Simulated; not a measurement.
# Al(110) / 3 layers Au(110) / Al(110): resistance against film thickness

How does the resistance across the layers grow with the film in Al(110) / 3 layers Au(110) / Al(110)?

Program: an electronic-structure code. Level of theory: plane-wave DFT, PBEsol, PAW files; ballistic transport by layer matching (Landauer), zero bias; PAW set soft_1, in the first sound run; inputs show where later runs differ. Results are calculated unless marked as measured.

This is a report of a sequence of runs, with most program output left out.

## Step 1: The structure

The cell holds 16 atoms: 13 Al and 3 Au. Cell: a = 2.862 Å, b = 4.048 Å, c = 22.996 Å, α = 90.0°, β = 90.0°, γ = 90.0°. It derives from Al and Au. Regions: lead, 13 atoms (13 Al); films, 3 atoms (3 Au). The structure is stacked along c, and the current runs across the ab planes.

## Step 2: With 3 layers

The film is laid into the lead at the lead's in-plane lattice, and the cell closes on the lead's own image. The mesh across the current, 26×18, is finer than the density's, because channels open and close sharply across the zone. Energies from -1 to 1 eV in steps of 0.036 eV cover the slope of the Fermi function at 300 K, so the program can form a conductance.

Input file input.yaml:

```yaml
crystal:
  lattice:
    - [2.862347037, 0.0, 0.0]
    - [0.0, 4.04797, 0.0]
    - [0.0, 0.0, 22.9958491924]
  atoms:
    - { symbol: Al, position: [0.0, 0.0, 0.0311180837] }
    - { symbol: Al, position: [0.5, 0.5, 0.093354251] }
    - { symbol: Al, position: [0.0, 0.0, 0.1555904184] }
    - { symbol: Al, position: [0.5, 0.5, 0.2178265857] }
    - { symbol: Al, position: [0.0, 0.0, 0.280062753] }
    - { symbol: Al, position: [0.5, 0.5, 0.3422989204] }
    - { symbol: Au, position: [0.0, 0.0, 0.4052386415] }
    - { symbol: Au, position: [0.5, 0.5, 0.4688819163] }
    - { symbol: Au, position: [0.0, 0.0, 0.5325251912] }
    - { symbol: Al, position: [0.5, 0.5, 0.5954649123] }
    - { symbol: Al, position: [0.0, 0.0, 0.6577010796] }
    - { symbol: Al, position: [0.5, 0.5, 0.719937247] }
    - { symbol: Al, position: [0.0, 0.0, 0.7821734143] }
    - { symbol: Al, position: [0.5, 0.5, 0.8444095816] }
    - { symbol: Al, position: [0.0, 0.0, 0.906645749] }
    - { symbol: Al, position: [0.5, 0.5, 0.9688819163] }
kpoints:
  mp_grid: { grid: [13, 9, 2] }
hamiltonian:
  xc: pbesol
  pseudopotentials: { kind: paw, paw: { folder: soft_1 }, xc_functional: pbe }
scf:
  occupations: { method: fermi_dirac, width: 0.1 }
output:
  transmission: { leads: [[0, 1]], kmesh: [26, 18], e_range: [-1.0, 1.0], de: 0.036 }
  write_potential: true
  write_density: true
  volumetric_format: npy
  elf: true
```

Command:

```sh
dft run input.yaml --threads 4 --pin off --max-ram 8192MiB --backend cpu --events-out ev --progress --plain --runs-dir out
```

Elapsed: 5.3 min, on 4 threads of Arm Neoverse V2, shared host; peak memory 1.2 GiB.

This step gave:

- free energy: -45846.5433 eV
- energy at zero smearing: -45846.4377 eV
- Fermi energy: 10.35 eV
- cell area: 11.59 Å²
- step of the lead's potential: 10.3 meV
- ballistic conductance of the lead: 1.46e15 S/m²
- estimated errors of the lead's conductance: 0, 7, 0.1 % (band edges, k-mesh, distance from neutral)
- lead conductance per cell: 2.177 G₀
- conductance of the junction: 7.12e14 S/m²
- junction conductance per cell: 1.064 G₀
- estimated errors of the junction's conductance: 0, 0, 6.8, 2.3, 0.1 % (energy step, band edges, k-mesh, leads' steps, distance from neutral)
- area resistance that the stack adds (contact term taken off, spin by spin): 0.7183 fΩ m²

Per spin. Table of transmission, zone mean by energy, zero at the Fermi level:

```csv
energy (eV),"transmission, zone mean"
-1.000,1.01
-0.928,1.01
-0.856,1.01
-0.784,0.999
-0.712,1.02
-0.676,1.01
-0.604,1.02
-0.532,1.05
-0.496,1.06
-0.460,1.03
-0.388,1.04
-0.316,1.03
-0.244,1.04
-0.172,1.02
-0.100,1.04
-0.028,1.06
0.008,1.07
0.080,1.07
0.152,1.12
0.224,1.12
0.296,1.12
0.368,1.12
0.440,1.12
0.512,1.13
0.584,1.13
0.656,1.13
0.692,1.16
0.764,1.18
0.800,1.20
0.836,1.18
0.908,1.18
0.980,1.18
```

Per spin. Table of open channels, zone mean, lead by energy, zero at the Fermi level:

```csv
energy (eV),"open channels, zone mean, lead"
-1.000,2.08
-0.928,2.09
-0.856,2.11
-0.784,2.10
-0.712,2.11
-0.676,2.11
-0.604,2.08
-0.532,2.07
-0.460,2.07
-0.388,2.07
-0.316,2.07
-0.244,2.04
-0.172,2.04
-0.100,2.07
-0.028,2.20
0.008,2.19
0.080,2.19
0.152,2.25
0.224,2.37
0.296,2.37
0.368,2.38
0.440,2.35
0.512,2.32
0.584,2.31
0.656,2.35
0.692,2.37
0.764,2.42
0.836,2.41
0.908,2.44
0.980,2.46
```

Transmission over k1 and k2. At 0.0080 eV from the Fermi level.

Ten even steps from '_' (0.00) to '@' (1.97):
```
::____==++++@@@@%%**++====--====++**%%@@@@++++==____
__%%##++++++%%@@@@##**++======++**##@@@@%%++++++##%%
__@@%%%%--====@@@@@@%%##******##%%@@@@@@====--%%%%@@
%%::##**==..::%%@@@@@@@@%%%%%%@@@@@@@@%%::..==**##::
++++++++==____**##@@@@@@@@@@@@@@@@@@##**____==++++++
::==__====::____++**%%@@@@@@@@@@%%**++____::====__==
..--==__----____==++**%%@@@@@@%%**++==____----__==--
__--====..--____++__..**%%%%%%**..__++____--..====--
__--======--__++====++##%%%%%%##++====++__--======--
__--====..--____++__..**%%%%%%**..__++____--..====--
..--==__----____==++**%%@@@@@@%%**++==____----__==--
::==__====::____++**%%@@@@@@@@@@%%**++____::====__==
++++++++==____**##@@@@@@@@@@@@@@@@@@##**____==++++++
%%::##**==..::%%@@@@@@@@%%%%%%@@@@@@@@%%::..==**##::
__@@%%%%--====@@@@@@%%##******##%%@@@@@@====--%%%%@@
__%%##++++++%%@@@@##**++======++**##@@@@%%++++++##%%
::____==++++@@@@%%**++====--====++**%%@@@@++++==____
__________%%@@@@%%**++==------==++**%%@@@@%%________
```
Columns: k1 (b1) from -0.5 to 0.462; rows upwards: k2 (b2) from -0.5 to 0.444.

Open channels over k1 and k2. At 0.0080 eV from the Fermi level.

Values, 12 rows by 16 columns, each cell a mean:
```
1.33 1.44 2.00 2.92 2.31 2.00 2.00 2.00 2.00 2.00 2.00 2.00 2.69 2.54 1.85 1.33
1.54 3.90 2.26 1.23 1.90 2.00 2.00 2.00 2.00 2.00 2.00 2.00 1.72 1.15 3.18 4.00
3.23 3.38 3.00 1.15 2.31 2.00 2.00 2.00 2.00 2.00 2.00 2.31 1.62 1.92 3.23 2.77
3.74 2.46 3.00 1.97 1.49 2.00 2.00 2.00 2.00 2.00 2.00 1.90 1.31 2.64 2.77 2.82
2.26 2.72 2.03 2.33 1.31 2.03 1.97 3.00 3.00 2.79 1.67 1.97 1.26 2.69 2.08 2.79
2.00 2.36 2.64 2.54 1.97 2.69 2.49 3.00 3.00 2.90 2.33 2.64 1.87 2.69 2.74 2.13
2.13 2.74 1.97 2.28 1.54 2.05 1.72 3.00 3.00 2.74 1.33 2.26 1.36 2.38 2.38 2.59
3.46 2.23 2.69 2.38 1.08 2.00 2.08 2.33 2.33 2.28 2.00 1.69 1.15 3.00 2.28 2.90
3.23 3.38 3.00 1.15 2.31 2.00 2.00 2.00 2.00 2.00 2.00 2.31 1.62 1.92 3.23 2.77
2.10 3.79 2.59 1.05 1.90 2.00 2.00 2.00 2.00 2.00 2.00 2.10 1.41 1.31 3.44 3.59
1.44 2.56 2.00 2.31 2.31 2.00 2.00 2.00 2.00 2.00 2.00 2.00 2.62 2.00 2.15 2.67
0.41 0.10 0.67 3.23 2.10 2.00 2.00 2.00 2.00 2.00 2.00 2.00 2.36 2.46 0.51 0.00
```
Columns: k1 (b1) from -0.5 to 0.462; rows upwards: k2 (b2) from -0.5 to 0.444.

Valence density in the ca plane at fractional y = 0.000, with atoms of Al and Au within 0.2 Å of it. It is the smooth field of the valence electrons, not physical close to the nuclei.

Ten steps, logarithmic in the rise over the least value, from '0' (0 e/Å³) to '9' (14 e/Å³), each cell a mean:
```
00011111000111100011125899742258997421100011
11111111111111111111113677521136775311111111
11110011111100111111012344310123443110111111
11110001111000111110001222110011221100011110
11110011111100111110011233210012332100111111
11111111111111111111113566421124664211111111
00111111001111110011124788631247886321110011
00011110000111100001126899742258998421100011
```
Columns run along c (16.0 Å, from fractional 0.03 to 0.72 of the cell), rows up along a (2.9 Å). Atoms in or near the plane, at fractional coordinates: Al at (0.03, 0.00), Al at (0.16, 0.00), Al at (0.28, 0.00), Au at (0.41, 0.00), Au at (0.53, 0.00), Al at (0.66, 0.00).

ELF in the ca plane at fractional y = 0.000, with atoms of Al and Au within 0.2 Å of it. It is the smooth field of the valence electrons, not physical close to the nuclei.

Values, 5 rows by 16 columns, each cell a mean:
```
0.13 0.51 0.40 0.16 0.54 0.34 0.20 0.39 0.50 0.51 0.23 0.52 0.49 0.39 0.19 0.35
0.54 0.38 0.44 0.54 0.35 0.49 0.51 0.26 0.31 0.30 0.16 0.31 0.31 0.26 0.52 0.49
0.58 0.30 0.39 0.57 0.27 0.47 0.53 0.19 0.23 0.21 0.13 0.22 0.23 0.20 0.54 0.46
0.41 0.44 0.45 0.42 0.42 0.46 0.42 0.30 0.38 0.38 0.19 0.38 0.37 0.31 0.42 0.46
0.17 0.53 0.38 0.20 0.58 0.31 0.24 0.41 0.55 0.56 0.25 0.58 0.53 0.42 0.23 0.32
```
Columns run along c (16.0 Å, from fractional 0.03 to 0.72 of the cell), rows up along a (2.9 Å). Atoms in or near the plane, at fractional coordinates: Al at (0.03, 0.00), Al at (0.16, 0.00), Al at (0.28, 0.00), Au at (0.41, 0.00), Au at (0.53, 0.00), Al at (0.66, 0.00).

Electrostatic potential energy in the ca plane at fractional y = 0.000, with atoms of Al and Au within 0.2 Å of it. With pseudopotentials it is smooth inside the atoms' cores, unlike the true potential.

Ten even steps from '0' (-38 eV) to '9' (14 eV), each cell a mean:
```
89778976996788769867984000179850001698679867
66689986666899866668997312489973114899866668
77899998778999987789999767899997668999987789
99999999999999999999999999999999999999999999
88899999889999998899999888999998889999988899
66789987667899876678998534699985346899876679
77679976776799767768995100279961002799767768
99768877997788679967984000169840001688679967
```
Columns run along c (16.0 Å, from fractional 0.03 to 0.72 of the cell; values clipped at the 3rd and 97th percentile), rows up along a (2.9 Å). Atoms in or near the plane, at fractional coordinates: Al at (0.03, 0.00), Al at (0.16, 0.00), Al at (0.28, 0.00), Au at (0.41, 0.00), Au at (0.53, 0.00), Al at (0.66, 0.00).

The lead's potential steps by 10 meV from period to period, small in itself. The program estimates the junction's conductance to 6.8 % from the k-mesh, 0.1 % from the leads' distance from neutral and 2.3 % from their steps.

By hand: 1/G − 1/G_lead = 1/0.7117 − 1/1.456 = 0.718 fΩ m² with G in 10¹⁵ S/m².

## Step 3: With 5 layers, k-mesh 13×9×1, film layers 5

The stack now holds 5 film layers; the k-mesh follows the cell, and the energies span -0.27 to 0.27 eV.

System of this step: Al(110) / 5 layers Au(110) / Al(110). The cell holds 18 atoms: 13 Al and 5 Au. Cell: a = 2.862 Å, b = 4.048 Å, c = 25.923 Å, α = 90.0°, β = 90.0°, γ = 90.0°. It derives from Al and Au. Regions: lead, 13 atoms (13 Al); films, 5 atoms (5 Au). The structure is stacked along c, and the current runs across the ab planes.

Input file input.yaml:

```yaml
crystal:
  lattice:
    - [2.862347037, 0.0, 0.0]
    - [0.0, 4.04797, 0.0]
    - [0.0, 0.0, 25.9229114934]
  atoms:
    - { symbol: Al, position: [0.0, 0.0, 0.0276044132] }
    - { symbol: Al, position: [0.5, 0.5, 0.0828132395] }
    - { symbol: Al, position: [0.0, 0.0, 0.1380220658] }
    - { symbol: Al, position: [0.5, 0.5, 0.1932308921] }
    - { symbol: Al, position: [0.0, 0.0, 0.2484397185] }
    - { symbol: Al, position: [0.5, 0.5, 0.3036485448] }
    - { symbol: Au, position: [0.0, 0.0, 0.3594814837] }
    - { symbol: Au, position: [0.5, 0.5, 0.4159385353] }
    - { symbol: Au, position: [0.0, 0.0, 0.4723955868] }
    - { symbol: Au, position: [0.5, 0.5, 0.5288526384] }
    - { symbol: Au, position: [0.0, 0.0, 0.5853096899] }
    - { symbol: Al, position: [0.5, 0.5, 0.6411426289] }
    - { symbol: Al, position: [0.0, 0.0, 0.6963514552] }
    - { symbol: Al, position: [0.5, 0.5, 0.7515602815] }
    - { symbol: Al, position: [0.0, 0.0, 0.8067691079] }
    - { symbol: Al, position: [0.5, 0.5, 0.8619779342] }
    - { symbol: Al, position: [0.0, 0.0, 0.9171867605] }
    - { symbol: Al, position: [0.5, 0.5, 0.9723955868] }
kpoints:
  mp_grid: { grid: [13, 9, 1] }
hamiltonian:
  xc: pbesol
  pseudopotentials: { kind: paw, paw: { folder: soft_1 }, xc_functional: pbe }
scf:
  occupations: { method: fermi_dirac, width: 0.1 }
output:
  transmission:
    leads: [[0, 1]]
    kmesh: [26, 18]
    e_range: [-0.27, 0.27]
    de: 0.036
  write_potential: true
  write_density: true
  volumetric_format: npy
```

Wall time 2.8 min (4 threads); peak memory 1.2 GiB; 10 min of CPU time.

Numbers from this step:

```yaml
free_energy: -71864.3042 eV
energy_at_zero_smearing: -71864.1988 eV
fermi_energy: 11.49 eV
step_of_the_lead_s_potential: 6.6 meV
ballistic_conductance_of_the_lead: 1.45e15 S/m²
lead_conductance_per_cell: 2.175 G₀
conductance_of_the_junction: 6.23e14 S/m²
junction_conductance_per_cell: 0.9319 G₀
estimated_errors_of_the_junction_s_conductance: 0.2, 0.1, 7.1, 2, 0.4 % (energy step, band edges, k-mesh, leads' steps, distance from neutral)
area_resistance_that_the_stack_adds_contact_term_taken_off_spin_by_spin: 0.9173 fΩ m²
```

Per spin. The transmission, zone mean by energy, zero at the Fermi level:

```csv
energy (eV),"transmission, zone mean"
-0.270,0.907
-0.234,0.909
-0.198,0.914
-0.162,0.891
-0.126,0.888
-0.090,0.887
-0.054,0.923
-0.018,0.929
0.018,0.946
0.054,0.942
0.090,0.932
0.126,0.957
0.162,0.961
0.198,0.963
0.234,0.985
0.270,0.994
```

The conductance of the junction is 6.2e14 S/m², 12 % under the 7.1e14 S/m² of the last finished run, no more than the error estimates, leads' steps apart, of 6.8 and 7.1 % together.

## Step 4: With 6 layers, k-mesh 13×9×1, film layers 6

The stack now holds 6 film layers; the k-mesh follows the cell, and the energies span -0.27 to 0.27 eV.

System of this step: Al(110) / 6 layers Au(110) / Al(110). The cell holds 18 atoms: 12 Al and 6 Au. Cell: a = 2.862 Å, b = 4.048 Å, c = 25.955 Å, α = 90.0°, β = 90.0°, γ = 90.0°. It derives from Al and Au. Regions: lead, 12 atoms (12 Al); films, 6 atoms (6 Au). The structure is stacked along c, and the current runs across the ab planes.

input.yaml, the sections that differ from step 3:

```yaml
crystal:
  lattice:
    - [2.862347037, 0.0, 0.0]
    - [0.0, 4.04797, 0.0]
    - [0.0, 0.0, 25.9552691255]
  atoms:
    - { symbol: Al, position: [0.0, 0.0, 0.0275699996] }
    - { symbol: Al, position: [0.5, 0.5, 0.0827099988] }
    - { symbol: Al, position: [0.0, 0.0, 0.137849998] }
    - { symbol: Al, position: [0.5, 0.5, 0.1929899972] }
    - { symbol: Al, position: [0.0, 0.0, 0.2481299963] }
    - { symbol: Al, position: [0.5, 0.5, 0.3032699955] }
    - { symbol: Au, position: [0.0, 0.0, 0.3590333293] }
    - { symbol: Au, position: [0.5, 0.5, 0.4154199976] }
    - { symbol: Au, position: [0.0, 0.0, 0.4718066659] }
    - { symbol: Au, position: [0.5, 0.5, 0.5281933341] }
    - { symbol: Au, position: [0.0, 0.0, 0.5845800024] }
    - { symbol: Au, position: [0.5, 0.5, 0.6409666707] }
    - { symbol: Al, position: [0.0, 0.0, 0.6967300045] }
    - { symbol: Al, position: [0.5, 0.5, 0.7518700037] }
    - { symbol: Al, position: [0.0, 0.0, 0.8070100028] }
    - { symbol: Al, position: [0.5, 0.5, 0.862150002] }
    - { symbol: Al, position: [0.0, 0.0, 0.9172900012] }
    - { symbol: Al, position: [0.5, 0.5, 0.9724300004] }
# kpoints, hamiltonian, scf, output: as in step 3
```

Wall time 2.9 min (4 threads); peak memory 1.3 GiB; 11 min of CPU time.

This step gave:

```
free energy                                                                : -84348.5833 eV
energy at zero smearing                                                    : -84348.4854 eV
Fermi energy                                                               : 12.20 eV
step of the lead's potential                                               : 17.3 meV
estimated errors of the lead's conductance                                 : 0, 7, 0.2 % (band edges, k-mesh, distance from neutral)
lead conductance per cell                                                  : 2.174 G₀
conductance of the junction                                                : 5.97e14 S/m²
junction conductance per cell                                              : 0.8932 G₀
estimated errors of the junction's conductance                             : 0, 0.1, 7.9, 4.8, 0.5 % (energy step, band edges, k-mesh, leads' steps, distance from neutral)
area resistance that the stack adds (contact term taken off, spin by spin) : 0.9863 fΩ m²
```

Per spin. Table of transmission, zone mean by energy, zero at the Fermi level:

```csv
energy (eV),"transmission, zone mean"
-0.270,0.877
-0.234,0.858
-0.198,0.857
-0.162,0.845
-0.126,0.847
-0.090,0.870
-0.054,0.885
-0.018,0.893
0.018,0.897
0.054,0.903
0.090,0.909
0.126,0.924
0.162,0.923
0.198,0.924
0.234,0.943
0.270,0.932
```

The conductance of the junction is 6.0e14 S/m², 4.1 % under the 6.2e14 S/m² of the last finished run, within the error estimates, leads' steps apart, of 7.1 and 7.9 %.

## Step 5: With 8 layers, k-mesh 13×9×1, film layers 8

The stack now holds 8 film layers; the k-mesh follows the cell, and the energies span -0.27 to 0.27 eV.

System of this step: Al(110) / 8 layers Au(110) / Al(110). The cell holds 20 atoms: 12 Al and 8 Au. Cell: a = 2.862 Å, b = 4.048 Å, c = 28.882 Å, α = 90.0°, β = 90.0°, γ = 90.0°. It derives from Al and Au. Regions: lead, 12 atoms (12 Al); films, 8 atoms (8 Au). The structure is stacked along c, and the current runs across the ab planes.

input.yaml, the sections that differ from step 4:

```yaml
crystal:
  lattice:
    - [2.862347037, 0.0, 0.0]
    - [0.0, 4.04797, 0.0]
    - [0.0, 0.0, 28.8823314265]
  atoms:
    - { symbol: Al, position: [0.0, 0.0, 0.0247759348] }
    - { symbol: Al, position: [0.5, 0.5, 0.0743278043] }
    - { symbol: Al, position: [0.0, 0.0, 0.1238796738] }
    - { symbol: Al, position: [0.5, 0.5, 0.1734315433] }
    - { symbol: Al, position: [0.0, 0.0, 0.2229834129] }
    - { symbol: Al, position: [0.5, 0.5, 0.2725352824] }
    - { symbol: Au, position: [0.0, 0.0, 0.322647315] }
    - { symbol: Au, position: [0.5, 0.5, 0.3733195107] }
    - { symbol: Au, position: [0.0, 0.0, 0.4239917064] }
    - { symbol: Au, position: [0.5, 0.5, 0.4746639021] }
    - { symbol: Au, position: [0.0, 0.0, 0.5253360979] }
    - { symbol: Au, position: [0.5, 0.5, 0.5760082936] }
    - { symbol: Au, position: [0.0, 0.0, 0.6266804893] }
    - { symbol: Au, position: [0.5, 0.5, 0.677352685] }
    - { symbol: Al, position: [0.0, 0.0, 0.7274647176] }
    - { symbol: Al, position: [0.5, 0.5, 0.7770165871] }
    - { symbol: Al, position: [0.0, 0.0, 0.8265684567] }
    - { symbol: Al, position: [0.5, 0.5, 0.8761203262] }
    - { symbol: Al, position: [0.0, 0.0, 0.9256721957] }
    - { symbol: Al, position: [0.5, 0.5, 0.9752240652] }
# kpoints, hamiltonian, scf, output: as in step 4
```

Elapsed: 3.4 min, on 4 threads; peak memory 1.5 GiB.

Numbers from this step:

```yaml
free_energy: -110366.1994 eV
energy_at_zero_smearing: -110366.0734 eV
fermi_energy: 13.07 eV
step_of_the_lead_s_potential: 14.4 meV
ballistic_conductance_of_the_lead: 1.46e15 S/m²
estimated_errors_of_the_lead_s_conductance: 0, 7, 0 % (band edges, k-mesh, distance from neutral)
lead_conductance_per_cell: 2.178 G₀
conductance_of_the_junction: 5.78e14 S/m²
junction_conductance_per_cell: 0.8650 G₀
estimated_errors_of_the_junction_s_conductance: 0, 0.1, 7.1, 97.7, 0 % (energy step, band edges, k-mesh, leads' steps, distance from neutral)
area_resistance_that_the_stack_adds_contact_term_taken_off_spin_by_spin: 1.042 fΩ m²
```

Per spin. Transmission, zone mean against energy, zero at the Fermi level:

```csv
energy (eV),"transmission, zone mean"
-0.270,0.829
-0.234,0.824
-0.198,0.814
-0.162,0.815
-0.126,0.809
-0.090,0.820
-0.054,0.850
-0.018,0.875
0.018,0.868
0.054,0.868
0.090,0.882
0.126,0.896
0.162,0.896
0.198,0.923
0.234,0.940
0.270,0.941
```

The conductance of the junction is 5.8e14 S/m², 3.2 % under the 6.0e14 S/m² of the last finished run, within the error estimates, leads' steps apart, of 7.9 and 7.1 %. The estimate from the leads' steps, 98 %, is larger still.

[end of part 1 of 2]

[Logs are printed without paths, hosts, clocks, repeated set-up lines and the standing remarks that a program may print on its own settings, such as how far it seeks lower states.]

[Hosts, paths, dates, database ids (printed as entryN), source tags and the programs' standing remarks are cut or masked in the printed files.]
